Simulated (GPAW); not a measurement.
## Settings that the conductance of ethane-1,2-dithiol between two Pt chains needs

Wanted: a convergence study of zero-bias transport through ethane-1,2-dithiol between two Pt chains, with run times.

Method: GPAW LCAO, PAW setups; Landauer transmission from Green's functions with principal layers (ASE), zero bias, in GPAW 26.7.0.

**1. The structure**

The cell holds 22 atoms: 14 Pt, 2 S, 4 H and 2 C. Its edges and angles: a = 9.397 Å, b = 9.000 Å, c = 39.410 Å, α = 90.0°, β = 90.0°, γ = 90.0°. Regions: left lead, 7 atoms (7 Pt); channel, 8 atoms (2 S, 4 H and 2 C); right lead, 7 atoms (7 Pt). Vacuum lies along a and b. The structure is stacked along c, and the current runs across the ab planes.

**2. Base settings**

All settings start at ordinary values; they are then varied in turn, with meshes following the cell where its length changes.

Contents of run.py:

```python
import json
import numpy as np
from ase import Atoms
from ase.transport.calculators import TransportCalculator
from gpaw import GPAW, FermiDirac
from gpaw.lcao.tools import get_lcao_hamiltonian
from scipy.linalg import eigh

# The junction with lead layers at both ends, along the third cell vector
device = Atoms(
    ['Pt', 'Pt', 'Pt', 'Pt', 'Pt', 'Pt', 'Pt', 'S', 'H', 'C', 'H', 'H', 'C', 'H', 'S', 'Pt', 'Pt', 'Pt', 'Pt', 'Pt', 'Pt', 'Pt'],
    positions=[
        [4.69843, 4.50000, 1.20000],
        [4.69843, 4.50000, 3.60000],
        [4.69843, 4.50000, 6.00000],
        [4.69843, 4.50000, 8.40000],
        [4.69843, 4.50000, 10.80000],
        [4.69843, 4.50000, 13.20000],
        [4.69843, 4.50000, 15.60000],
        [5.39357, 5.20178, 17.73232],
        [5.67995, 3.38930, 19.27329],
        [5.38707, 4.43863, 19.38442],
        [3.25000, 4.05497, 19.42131],
        [6.14687, 4.94504, 19.98897],
        [4.00980, 4.56138, 20.02587],
        [3.71692, 5.61070, 20.13699],
        [4.00329, 3.79822, 21.67796],
        [4.69843, 4.50000, 23.81028],
        [4.69843, 4.50000, 26.21028],
        [4.69843, 4.50000, 28.61028],
        [4.69843, 4.50000, 31.01028],
        [4.69843, 4.50000, 33.41028],
        [4.69843, 4.50000, 35.81028],
        [4.69843, 4.50000, 38.21028]],
    cell=[[9.39687, 0.0, 0.0], [0.0, 9.0, 0.0], [0.0, 0.0, 39.41028]],
    pbc=True)

# One principal layer of the lead: the first 5 atoms of the device
lead = Atoms(
    ['Pt', 'Pt', 'Pt', 'Pt', 'Pt'],
    positions=[
        [4.69843, 4.50000, 1.20000],
        [4.69843, 4.50000, 3.60000],
        [4.69843, 4.50000, 6.00000],
        [4.69843, 4.50000, 8.40000],
        [4.69843, 4.50000, 10.80000]],
    cell=[[9.39687, 0.0, 0.0], [0.0, 9.0, 0.0], [0.0, 0.0, 12.0]],
    pbc=True)

settings = dict(mode='lcao', basis='dzp', xc='LDA', h=0.2,
                occupations=FermiDirac(0.1), maxiter=250,
                mixer=dict(beta=0.1, nmaxold=8, weight=100.0),
                convergence=dict(density=0.0001))
energies = np.arange(-3, 3 + 1e-9, 0.075)
eta = 0.0001
n1, n2 = 1, 1
# k and -k transmit alike, so half of the mesh across the current serves
mesh = [(i, j) for i in range(n1) for j in range(n2) if (i, j) <= (-i % n1, -j % n2)]
weights = np.array([1 if (i, j) == (-i % n1, -j % n2) else 2 for i, j in mesh]) / (n1 * n2)

# [... helper functions left out ...]
fermi_lead = ground_state(lead, (1, 1, 10), 'lead.txt')
fermi_device = ground_state(device, (1, 1, 2), 'device.txt')
# [... loop over the mesh left out, but for ...]
        # Shift the lead onto the potential of the device's first layer
        shift = ((H[:, 0, 0] - H0[:, 0, 0]) / S0[0, 0]).real.mean()
# [...]
kT = 8.617333e-5 * 300
bias = [0.1, 0.2, 0.5, 1.0, 1.5, 2.0]
# [... integrals and printing left out ...]
```

The run is started by

```sh
> OMP_NUM_THREADS=1 OPENBLAS_NUM_THREADS=2 python run.py
```

Output:

```text
basis functions: device 450, principal layer 135
Fermi level: lead -4.9137 eV, device -4.7656 eV; lead shifted by 0.0070 eV
largest coupling past the next layer 8.32e-06 eV, largest misfit of the first layer 0.223 eV
  E-E_F (eV)   T (one spin)  [channel counts left out]
    -3.000    1.9206e-01
    -2.925    1.9596e-01
    -2.850    2.0117e-01
    -2.775    2.0783e-01
    -2.700    2.1613e-01
    -2.625    2.2621e-01
    -2.550    2.3807e-01
    -2.475    2.5152e-01
    -2.400    2.6615e-01
    -2.325    2.8140e-01
    -2.250    2.9667e-01
    -2.175    3.1145e-01
    -2.100    3.2534e-01
    -2.025    3.3813e-01
    -1.950    3.4960e-01
    -1.875    3.5939e-01
[...]
2.475    9.8886e-05
     2.550    1.1488e-04
     2.625    1.3301e-04
     2.700    1.5300e-04
     2.775    1.7502e-04
     2.850    1.9906e-04
     2.925    2.2505e-04
     3.000    2.5280e-04
conductance at 300 K: 0.56578 G0 a cell; thermopower 7.903 uV/K
current from the zero-bias T(E) at 0.1 V: 4.3781 uA
current from the zero-bias T(E) at 0.2 V: 8.7257 uA
current from the zero-bias T(E) at 0.5 V: 21.247 uA
current from the zero-bias T(E) at 1.0 V: 37.088 uA
current from the zero-bias T(E) at 1.5 V: 49.549 uA
current from the zero-bias T(E) at 2.0 V: 59.14 uA
```

Run time: 2.5 min. Hardware: 2 threads of Intel Xeon 6975P-C (Granite Rapids), shared host; peak memory 1.6 GiB.

Numbers from this step:

| Quantity | Value |
| --- | --- |
| conductance | 0.5658 G₀ |
| thermopower | 7.903 μV/K |
| largest coupling past the next principal layer | 8.32e-6 eV |
| largest misfit of the first principal layer | 0.2234 eV |
| shift that aligns the lead | 0.006990 eV |
| basis functions of the junction | 450 |
| basis functions of a principal layer | 135 |
| transmission at the Fermi level (one spin) | 0.5689 |

One spin. Transmission, zone mean against energy, zero at the Fermi level:

energy (eV), transmission, zone mean and a bar:
```
    -3.00      0.192 ########
    -2.85      0.201 #########
    -2.70      0.216 #########
    -2.55      0.238 ##########
    -2.33      0.281 ############
    -2.17      0.311 #############
    -2.02      0.338 ##############
    -1.88      0.359 ###############
    -1.73      0.370 ################
    -1.57      0.348 ###############
    -1.35      0.403 #################
    -1.20      0.395 #################
    -1.05      0.417 ##################
    -0.90      0.487 #####################
    -0.75      0.546 #######################
    -0.60      0.558 ########################
    -0.38      0.585 #########################
    -0.23      0.704 ##############################
    -0.07      0.608 ##########################
     0.00      0.569 ########################
     0.07      0.519 ######################
     0.23      0.380 ################
     0.38      0.186 ########
     0.60      0.115 #####
     0.75      0.003 
     0.90      0.000 
     1.05      0.000 
     1.20      0.000 
     1.35      0.000 
     1.57      0.000 
     1.73      0.000 
     1.88      0.000 
     2.02      0.000 
     2.17      0.000 
     2.33      0.000 
     2.55      0.000 
     2.70      0.000 
     2.85      0.000 
     3.00      0.000
```

Not self-consistent under bias; the bias window is split evenly. The current through one cell, from the zero-bias transmission by bias:

| bias (V) | current through one cell, from the zero-bias transmission (μA) |
| --- | --- |
| 0.100 | 4.38 |
| 0.200 | 8.73 |
| 0.500 | 21.2 |
| 1.000 | 37.1 |
| 1.500 | 49.5 |
| 2.000 | 59.1 |

Couplings past the next layer reach 8.3e-6 eV, small enough to drop; the matrix elements of the cell's first layer differ from the bulk lead's by up to 0.22 eV. That layer keeps its own values in the calculation, and only beyond it is the lead taken as perfect. The Fermi levels of lead and junction count from different zeros of potential, one for each periodic cell; with both set to zero, the small remaining shift is what aligns them. Without spin-orbit coupling, which is large for these atoms, channel counts and T are those of the scalar-relativistic bands. By hand: G = 0.5658 × 77.48 μS = 43.8 μS, a resistance of 22.8 kΩ; at 0.1 V a linear junction would pass 4.38 μA, and the integral over the bias window gives 4.38 μA. Mott's formula, S = -(π²/3)(k_B²T/e) d ln T/dE, has the prefactor 7.33 μV/K·eV at 300 K; T = 0.6084 at -0.075 eV and 0.5187 at 0.075 eV give a slope of -1.06 per eV and S = 7.80 μV/K, beside 7.90 μV/K from the thermal integral, which interpolates the same grid.

**3. Varying the broadening: eta = 1e-06**

The broadening keeps the Green's functions finite; too large a value absorbs electrons where channels are open and leaks them where none are.

Edit run.py of step 2 so:

```diff
@@ -54,3 +54,3 @@
 energies = np.arange(-3, 3 + 1e-9, 0.075)
-eta = 0.0001
+eta = 1e-06
 n1, n2 = 1, 1
```

Output:

```text
basis functions: device 450, principal layer 135
Fermi level: lead -4.9137 eV, device -4.7656 eV; lead shifted by 0.0070 eV
largest coupling past the next layer 8.32e-06 eV, largest misfit of the first layer 0.223 eV
  E-E_F (eV)   T (one spin)  [channel counts left out]
    -3.000    1.9230e-01
    -2.925    1.9620e-01
    -2.850    2.0142e-01
    -2.775    2.0809e-01
    -2.700    2.1640e-01
    -2.625    2.2650e-01
    -2.550    2.3838e-01
    -2.475    2.5185e-01
    -2.400    2.6650e-01
    -2.325    2.8178e-01
    -2.250    2.9708e-01
    -2.175    3.1188e-01
    -2.100    3.2580e-01
    -2.025    3.3862e-01
    -1.950    3.5011e-01
    -1.875    3.5992e-01
[...]
2.475    9.9244e-05
     2.550    1.1523e-04
     2.625    1.3341e-04
     2.700    1.5342e-04
     2.775    1.7546e-04
     2.850    1.9952e-04
     2.925    2.2554e-04
     3.000    2.5331e-04
conductance at 300 K: 0.56708 G0 a cell; thermopower 7.893 uV/K
current from the zero-bias T(E) at 0.1 V: 4.3882 uA
current from the zero-bias T(E) at 0.2 V: 8.7458 uA
current from the zero-bias T(E) at 0.5 V: 21.301 uA
current from the zero-bias T(E) at 1.0 V: 37.204 uA
current from the zero-bias T(E) at 1.5 V: 49.702 uA
current from the zero-bias T(E) at 2.0 V: 59.32 uA
```

It took 2.2 min on 2 threads; peak memory 1.6 GiB.

Numbers from this step:

```yaml
conductance: 0.5671 G₀
thermopower: 7.893 μV/K
transmission_at_the_fermi_level_one_spin: 0.5702
```

One spin. Transmission, zone mean against energy, zero at the Fermi level:

| energy (eV) | transmission, zone mean |
| --- | --- |
| -3.0000 | 0.192 |
| -2.7750 | 0.208 |
| -2.4750 | 0.252 |
| -2.2500 | 0.297 |
| -2.0250 | 0.339 |
| -1.7250 | 0.371 |
| -1.5000 | 0.379 |
| -1.2750 | 0.389 |
| -0.9750 | 0.428 |
| -0.7500 | 0.548 |
| -0.5250 | 0.549 |
| -0.2250 | 0.706 |
| 0.0000 | 0.570 |
| 0.2250 | 0.381 |
| 0.5250 | 0.143 |
| 0.7500 | 0.00311 |
| 0.9750 | 1.8e-4 |
| 1.2750 | 3.1e-5 |
| 1.5000 | 1.9e-5 |
| 1.7250 | 2.1e-5 |
| 2.0250 | 3.7e-5 |
| 2.2500 | 6.1e-5 |
| 2.4750 | 9.9e-5 |
| 2.7750 | 1.8e-4 |
| 3.0000 | 2.5e-4 |

Not self-consistent under bias; the bias window is split evenly. Current through one cell, from the zero-bias transmission against bias:

| bias (V) | current through one cell, from the zero-bias transmission (μA) |
| --- | --- |
| 0.100 | 4.39 |
| 0.200 | 8.75 |
| 0.500 | 21.3 |
| 1.000 | 37.2 |
| 1.500 | 49.7 |
| 2.000 | 59.3 |

The conductance, 0.567 G₀, lies 0.2 % above that of the base run.

**4. Broadening: eta = 0.001**

Edit run.py of step 3 so:

```diff
@@ -54,3 +54,3 @@
 energies = np.arange(-3, 3 + 1e-9, 0.075)
-eta = 1e-06
+eta = 0.001
 n1, n2 = 1, 1
```

Output:

```text
basis functions: device 450, principal layer 135
Fermi level: lead -4.9137 eV, device -4.7656 eV; lead shifted by 0.0070 eV
largest coupling past the next layer 8.32e-06 eV, largest misfit of the first layer 0.223 eV
  E-E_F (eV)   T (one spin)  [channel counts left out]
    -3.000    1.8992e-01
    -2.925    1.9378e-01
    -2.850    1.9892e-01
    -2.775    2.0549e-01
    -2.700    2.1367e-01
    -2.625    2.2360e-01
    -2.550    2.3529e-01
    -2.475    2.4853e-01
    -2.400    2.6293e-01
    -2.325    2.7795e-01
    -2.250    2.9298e-01
    -2.175    3.0751e-01
    -2.100    3.2117e-01
    -2.025    3.3374e-01
    -1.950    3.4501e-01
    -1.875    3.5460e-01
[...]
2.475    9.5647e-05
     2.550    1.1163e-04
     2.625    1.2940e-04
     2.700    1.4921e-04
     2.775    1.7103e-04
     2.850    1.9488e-04
     2.925    2.2068e-04
     3.000    2.4824e-04
conductance at 300 K: 0.55413 G0 a cell; thermopower 7.994 uV/K
current from the zero-bias T(E) at 0.1 V: 4.2878 uA
current from the zero-bias T(E) at 0.2 V: 8.5447 uA
current from the zero-bias T(E) at 0.5 V: 20.762 uA
current from the zero-bias T(E) at 1.0 V: 36.058 uA
current from the zero-bias T(E) at 1.5 V: 48.185 uA
current from the zero-bias T(E) at 2.0 V: 57.533 uA
```

Elapsed: 2.2 min, on 2 threads; peak memory 1.6 GiB.

This step gave:

```
conductance                                : 0.5541 G₀
thermopower                                : 7.994 μV/K
transmission at the Fermi level (one spin) : 0.5573
```

One spin. The transmission, zone mean by energy, zero at the Fermi level:

| energy (eV) | transmission, zone mean |
| --- | --- |
| -3.0000 | 0.190 |
| -2.7750 | 0.205 |
| -2.4750 | 0.249 |
| -2.2500 | 0.293 |
| -2.0250 | 0.334 |
| -1.7250 | 0.365 |
| -1.5000 | 0.372 |
| -1.2750 | 0.382 |
| -0.9750 | 0.418 |
| -0.7500 | 0.532 |
| -0.5250 | 0.533 |
| -0.2250 | 0.686 |
| 0.0000 | 0.557 |
| 0.2250 | 0.370 |
| 0.5250 | 0.140 |
| 0.7500 | 0.00321 |
| 0.9750 | 1.8e-4 |
| 1.2750 | 3.0e-5 |
| 1.5000 | 1.7e-5 |
| 1.7250 | 1.9e-5 |
| 2.0250 | 3.5e-5 |
| 2.2500 | 5.8e-5 |
| 2.4750 | 9.6e-5 |
| 2.7750 | 1.7e-4 |
| 3.0000 | 2.5e-4 |

Not self-consistent under bias; the bias window is split evenly. Current through one cell, from the zero-bias transmission against bias:

| bias (V) | current through one cell, from the zero-bias transmission (μA) |
| --- | --- |
| 0.100 | 4.29 |
| 0.200 | 8.54 |
| 0.500 | 20.8 |
| 1.000 | 36.1 |
| 1.500 | 48.2 |
| 2.000 | 57.5 |

The conductance, 0.554 G₀, lies 2.1 % below that of the base run.

**5. Varying the broadening: eta = 0.01**

Edit run.py of step 4 so:

```diff
@@ -54,3 +54,3 @@
 energies = np.arange(-3, 3 + 1e-9, 0.075)
-eta = 0.001
+eta = 0.01
 n1, n2 = 1, 1
```

Output:

```text
basis functions: device 450, principal layer 135
Fermi level: lead -4.9137 eV, device -4.7656 eV; lead shifted by 0.0070 eV
largest coupling past the next layer 8.32e-06 eV, largest misfit of the first layer 0.223 eV
  E-E_F (eV)   T (one spin)  [channel counts left out]
    -3.000    1.6988e-01
    -2.925    1.7329e-01
    -2.850    1.7781e-01
[...]
2.925    1.7972e-04
     3.000    2.0566e-04
conductance at 300 K: 0.45058 G0 a cell; thermopower 8.864 uV/K
current from the zero-bias T(E) at 0.1 V: 3.4855 uA
current from the zero-bias T(E) at 0.2 V: 6.9384 uA
current from the zero-bias T(E) at 0.5 V: 16.569 uA
current from the zero-bias T(E) at 1.0 V: 27.698 uA
current from the zero-bias T(E) at 1.5 V: 37.038 uA
current from the zero-bias T(E) at 2.0 V: 44.354 uA
```

Elapsed: 2.2 min, on 2 threads; peak memory 1.6 GiB.

One spin. Table of transmission, zone mean by energy, zero at the Fermi level:

energy (eV), transmission, zone mean and a bar:
```
    -3.00      0.170 ##########
    -2.77      0.184 ##########
    -2.55      0.209 ############
    -2.40      0.233 #############
    -2.17      0.271 ###############
    -1.95      0.302 #################
    -1.73      0.318 ##################
    -1.57      0.292 #################
    -1.35      0.336 ###################
    -1.12      0.326 ##################
    -0.90      0.368 #####################
    -0.75      0.412 #######################
    -0.60      0.420 ########################
    -0.53      0.412 #######################
    -0.30      0.392 ######################
    -0.23      0.528 ##############################
    -0.07      0.489 ############################
     0.00      0.454 ##########################
     0.07      0.408 #######################
     0.30      0.202 ###########
     0.53      0.112 ######
     0.75      0.004 
     0.90      0.000 
     1.12      0.000 
     1.35      0.000 
     1.57      0.000 
     1.73      0.000 
     1.95      0.000 
     2.17      0.000 
     2.40      0.000 
     2.55      0.000 
     2.77      0.000 
     3.00      0.000
```

The conductance, 0.451 G₀, lies 20 % below that of the base run.

**6. Varying the broadening: eta = 0.05**

Edit run.py of step 5 so:

```diff
@@ -54,3 +54,3 @@
 energies = np.arange(-3, 3 + 1e-9, 0.075)
-eta = 0.01
+eta = 0.05
 n1, n2 = 1, 1
```

Output:

```text
basis functions: device 450, principal layer 135
Fermi level: lead -4.9137 eV, device -4.7656 eV; lead shifted by 0.0070 eV
largest coupling past the next layer 8.32e-06 eV, largest misfit of the first layer 0.223 eV
  E-E_F (eV)   T (one spin)  [channel counts left out]
    -3.000    1.0454e-01
    -2.925    1.0648e-01
    -2.850    1.0896e-01
[...]
2.925    5.5331e-05
     3.000    7.9179e-05
conductance at 300 K: 0.18481 G0 a cell; thermopower 11.88 uV/K
current from the zero-bias T(E) at 0.1 V: 1.4286 uA
current from the zero-bias T(E) at 0.2 V: 2.8364 uA
current from the zero-bias T(E) at 0.5 V: 6.6089 uA
current from the zero-bias T(E) at 1.0 V: 10.69 uA
current from the zero-bias T(E) at 1.5 V: 14.204 uA
current from the zero-bias T(E) at 2.0 V: 17.192 uA
```

The job ended after 2 min (2 threads; peak memory 1.6 GiB).

The conductance, 0.185 G₀, lies 67 % below that of the base run.

**7. Convergence in the broadening**

The runs and the base run on one axis.

This step: convergence of the conductance (GPAW 26.7.0).

Table of conductance by log10 of the broadening in eV:

| log10 of the broadening in eV | conductance (G₀) |
| --- | --- |
| -6.00 | 0.567 |
| -4.00 | 0.566 |
| -3.00 | 0.554 |
| -2.00 | 0.451 |
| -1.30 | 0.185 |

**8. Grid spacing: h = 0.3**

The real-space grid carries density and potential; a coarse one breaks translation symmetry along the lead and scatters electrons that should pass.

This step: GPAW LCAO, PAW setups; Landauer transmission from Green's functions with principal layers (ASE), zero bias (GPAW 26.7.0).

Edit run.py of step 6 so:

```diff
@@ -49,3 +49,3 @@
 
-settings = dict(mode='lcao', basis='dzp', xc='LDA', h=0.2,
+settings = dict(mode='lcao', basis='dzp', xc='LDA', h=0.3,
                 occupations=FermiDirac(0.1), maxiter=250,
@@ -54,3 +54,3 @@
 energies = np.arange(-3, 3 + 1e-9, 0.075)
-eta = 0.05
+eta = 0.0001
 n1, n2 = 1, 1
```

Output:

```text
basis functions: device 450, principal layer 135
Fermi level: lead -4.9140 eV, device -4.7656 eV; lead shifted by 0.0070 eV
largest coupling past the next layer 8.33e-06 eV, largest misfit of the first layer 0.222 eV
  E-E_F (eV)   T (one spin)  [channel counts left out]
    -3.000    1.9038e-01
    -2.925    1.9444e-01
    -2.850    1.9978e-01
    -2.775    2.0657e-01
    -2.700    2.1500e-01
    -2.625    2.2522e-01
    -2.550    2.3725e-01
    -2.475    2.5092e-01
    -2.400    2.6580e-01
    -2.325    2.8134e-01
    -2.250    2.9692e-01
    -2.175    3.1198e-01
    -2.100    3.2615e-01
    -2.025    3.3918e-01
    -1.950    3.5083e-01
    -1.875    3.6070e-01
[...]
2.475    8.7808e-05
     2.550    1.0286e-04
     2.625    1.1975e-04
     2.700    1.3852e-04
     2.775    1.5923e-04
     2.850    1.8186e-04
     2.925    2.0635e-04
     3.000    2.3249e-04
conductance at 300 K: 0.56456 G0 a cell; thermopower 8.064 uV/K
current from the zero-bias T(E) at 0.1 V: 4.3686 uA
current from the zero-bias T(E) at 0.2 V: 8.7062 uA
current from the zero-bias T(E) at 0.5 V: 21.205 uA
current from the zero-bias T(E) at 1.0 V: 37.042 uA
current from the zero-bias T(E) at 1.5 V: 49.497 uA
current from the zero-bias T(E) at 2.0 V: 59.097 uA
```

The job ended after 53 s (2 threads; peak memory 0.78 GiB).

Numbers from this step:

* conductance: 0.5646 G₀
* thermopower: 8.064 μV/K
* largest coupling past the next principal layer: 8.33e-6 eV
* largest misfit of the first principal layer: 0.2215 eV
* shift that aligns the lead: 0.007041 eV
* transmission at the Fermi level (one spin): 0.5678

One spin. Table of transmission, zone mean by energy, zero at the Fermi level:

energy (eV), transmission, zone mean and a bar:
```
    -3.00      0.190 ########
    -2.85      0.200 #########
    -2.70      0.215 #########
    -2.55      0.237 ##########
    -2.33      0.281 ############
    -2.17      0.312 #############
    -2.02      0.339 ##############
    -1.88      0.361 ###############
    -1.73      0.371 ################
    -1.57      0.352 ###############
    -1.35      0.404 #################
    -1.20      0.392 #################
    -1.05      0.417 ##################
    -0.90      0.488 #####################
    -0.75      0.546 #######################
    -0.60      0.557 ########################
    -0.38      0.584 #########################
    -0.23      0.704 ##############################
    -0.07      0.608 ##########################
     0.00      0.568 ########################
     0.07      0.516 ######################
     0.23      0.379 ################
     0.38      0.185 ########
     0.60      0.114 #####
     0.75      0.003 
     0.90      0.000 
     1.05      0.000 
     1.20      0.000 
     1.35      0.000 
     1.57      0.000 
     1.73      0.000 
     1.88      0.000 
     2.02      0.000 
     2.17      0.000 
     2.33      0.000 
     2.55      0.000 
     2.70      0.000 
     2.85      0.000 
     3.00      0.000
```

Not self-consistent under bias; the bias window is split evenly. The current through one cell, from the zero-bias transmission by bias:

| bias (V) | current through one cell, from the zero-bias transmission (μA) |
| --- | --- |
| 0.100 | 4.37 |
| 0.200 | 8.71 |
| 0.500 | 21.2 |
| 1.000 | 37.0 |
| 1.500 | 49.5 |
| 2.000 | 59.1 |

The conductance, 0.565 G₀, lies 0.2 % below that of the base run.

(Continued in part 2 of 4.)

[Logs are printed without paths, hosts, clocks, repeated set-up lines and the standing remarks that a program may print on its own settings, such as how far it seeks lower states.]

[Hosts, paths, dates, database ids (printed as entryN), source tags and the programs' standing remarks are cut or masked in the printed files.]
